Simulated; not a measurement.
# Magnetic starts on LuPdO2 in the infinite layer structure

Several magnetic starts are tried on LuPdO2 in the infinite layer structure.

Main program and level: unnamed code; PBE with U = 1.8 eV on Pd d, ortho-atomic projectors; plane waves, U on orthogonalised atomic orbitals unless named otherwise, collinear spin, no spin–orbit coupling.

Most raw output is cut from this account.

## 1. The starting structure

It takes space group P4/mmm (No. 123, tetragonal). The conventional cell has a = 4.114 Å, b = 4.114 Å, c = 3.036 Å, α = 90.00°, β = 90.00°, γ = 90.00°. Nearest to Lu lie 8 O at 2.56 Å. Nearest to Pd lie 4 O at 2.06 Å. Nearest to O lie 2 Pd at 2.06 Å and 4 Lu at 2.56 Å. infinite layer prototype, lattice guessed from radii. Farther neighbours and most contacts between anions are not listed.

As a file:

```cif
data_structure
_symmetry_space_group_name_H-M 'P4/mmm'
_symmetry_Int_Tables_number 123
_cell_length_a 4.1145
_cell_length_b 4.1145
_cell_length_c 3.0359
_cell_angle_alpha 90.000
_cell_angle_beta 90.000
_cell_angle_gamma 90.000
_cell_volume 51.39
loop_
_atom_site_label
_atom_site_type_symbol
_atom_site_symmetry_multiplicity
_atom_site_Wyckoff_symbol
_atom_site_fract_x
_atom_site_fract_y
_atom_site_fract_z
_atom_site_occupancy
Lu1 Lu 1 d 0.50000 0.50000 0.50000 1
Pd1 Pd 1 a 0.00000 0.00000 0.00000 1
O1 O 2 f 0.50000 0.00000 0.00000 1
```

This cell was built for the study (infinite layer prototype, lattice guessed from radii), not taken from an experiment; the compound need not form in this structure.

The cell was relaxed beforehand under PBE with U = 2 eV on Pd d, ortho-atomic projectors, from parallel moments.

## 2. A first run with parallel moments

One run in the crystal's own cell, under PBE with U = 1.8 eV on Pd d, ortho-atomic projectors, shows which elements keep a moment. Transition or f elements with 0.3 μB or more enter the spin model; moments induced on other atoms do not.

Input file input.yaml:

```yaml
crystal:
  lattice:
    - [4.114471138, 0.0, 0.0]
    - [0.0, 4.114471138, 0.0]
    - [0.0, 0.0, 3.035923544]
  atoms:
    - { symbol: Lu, position: [0.5, 0.5, 0.5] }
    - { symbol: Pd, position: [0.0, 0.0, 0.0], spin: 1.0 }
    - { symbol: O, position: [0.5, 0.0, 0.0] }
    - { symbol: O, position: [0.0, 0.5, 0.0] }
magnetization:
  spin_polarized: true
kpoints:
  mp_grid: { grid: [6, 6, 8] }
hamiltonian:
  xc: pbe
  hubbard:
    sites: [{ species: Pd, l: d, u_eff: 1.8 }]
    projectors: ortho-atomic
scf:
  occupations: { method: fermi_dirac, width: 0.05 }
output:
  eigenvalues: true
```

Started as:

```bash
$ dft run input.yaml --threads 4 --pin off --max-ram 8192MiB --backend cpu --events-out ev --progress --plain --runs-dir out
```

The job ended after 8.3 s (4 threads of Arm Neoverse V1, shared host; peak memory 0.47 GiB).

No atom keeps a moment above 0.05 μB.

The run ends non-magnetic; no element reaches 0.3 μB.

## 3. Parallel start

The parallel start is run again with a narrower occupation width, which is kinder to small moments.

Edit input.yaml of step 2 so:

```diff
@@ -20,3 +20,3 @@
 scf:
-  occupations: { method: fermi_dirac, width: 0.05 }
+  occupations: { method: fermi_dirac, width: 0.04 }
 output:
```

The job ended after 9.1 s (4 threads; peak memory 0.47 GiB).

No atom keeps a moment above 0.05 μB.

The run ends non-magnetic.

## 4. Compensated q=(1/2,1/2,0) +− start

Some crystals lose a parallel moment but keep an opposed one, so this pattern is tried.

input.yaml, the sections that differ from step 3:

```yaml
crystal:
  lattice:
    - [8.228942276, 0.0, 0.0]
    - [4.114471138, 4.114471138, 0.0]
    - [0.0, 0.0, 3.035923544]
  atoms:
    - { symbol: Lu, position: [0.0, 0.5, 0.5] }
    - { symbol: Lu, position: [0.5, 0.5, 0.5] }
    - { symbol: Pd, position: [0.0, 0.0, 0.0], spin: 1.0 }
    - { symbol: Pd, position: [0.5, 0.0, 0.0], spin: -1.0 }
    - { symbol: O, position: [0.25, 0.0, 0.0] }
    - { symbol: O, position: [0.75, 0.0, 0.0] }
    - { symbol: O, position: [0.75, 0.5, 0.0] }
    - { symbol: O, position: [0.25, 0.5, 0.0] }
output:
  eigenvalues: true
  write_density: true
  write_potential: true
  elf: true
  volumetric_format: npy
# magnetization, kpoints, hamiltonian, scf: as in step 3
```

Elapsed: 16 s, on 4 threads; peak memory 0.89 GiB; 61 s of CPU time.

No atom keeps a moment above 0.05 μB.

The run ends non-magnetic.

## 5. Compensated q=(0,1/2,0) +− start

This run holds the same structure in another cell (a 8.229 → 4.114 Å, b 5.819 → 8.229 Å, γ 45.0 → 90.0°).

input.yaml, the sections that differ from step 4:

```yaml
crystal:
  lattice:
    - [4.114471138, 0.0, 0.0]
    - [0.0, 8.228942276, 0.0]
    - [0.0, 0.0, 3.035923544]
  atoms:
    - { symbol: Lu, position: [0.5, 0.25, 0.5] }
    - { symbol: Lu, position: [0.5, 0.75, 0.5] }
    - { symbol: Pd, position: [0.0, 0.0, 0.0], spin: 1.0 }
    - { symbol: Pd, position: [0.0, 0.5, 0.0], spin: -1.0 }
    - { symbol: O, position: [0.5, 0.0, 0.0] }
    - { symbol: O, position: [0.5, 0.5, 0.0] }
    - { symbol: O, position: [0.0, 0.25, 0.0] }
    - { symbol: O, position: [0.0, 0.75, 0.0] }
kpoints:
  mp_grid: { grid: [6, 3, 8] }
output:
  eigenvalues: true
# magnetization, hamiltonian, scf: as in step 4
```

It took 14 s on 4 threads; peak memory 0.78 GiB.

No atom keeps a moment above 0.05 μB.

The run ends non-magnetic.

## 6. Results

```json
{"start “parallel +”": "non-magnetic", "start “compensated q=(1/2,1/2,0) +−”": "non-magnetic", "start “compensated q=(0,1/2,0) +−”": "non-magnetic"}
```

**Reading.** LuPdO2 in the infinite layer structure keeps no moment at this level from any start that finished. The cell was built from a prototype and relaxed; a distortion that needs a larger cell, or another structure that the compound may prefer, is not captured.

[Logs and program files are shortened in this print: banners, set-up blocks, solver, clock and traceback lines can be left out without a mark of their own.]

[Logs are printed without paths, hosts, clocks, repeated set-up lines and the standing remarks that a program may print on its own settings, such as how far it seeks lower states.]

[Hosts, paths, dates, database ids (printed as entryN), source tags and the programs' standing remarks are cut or masked in the printed files.]

[Where a cell is said to come from a database of computed structures, the database is the Materials Project.]
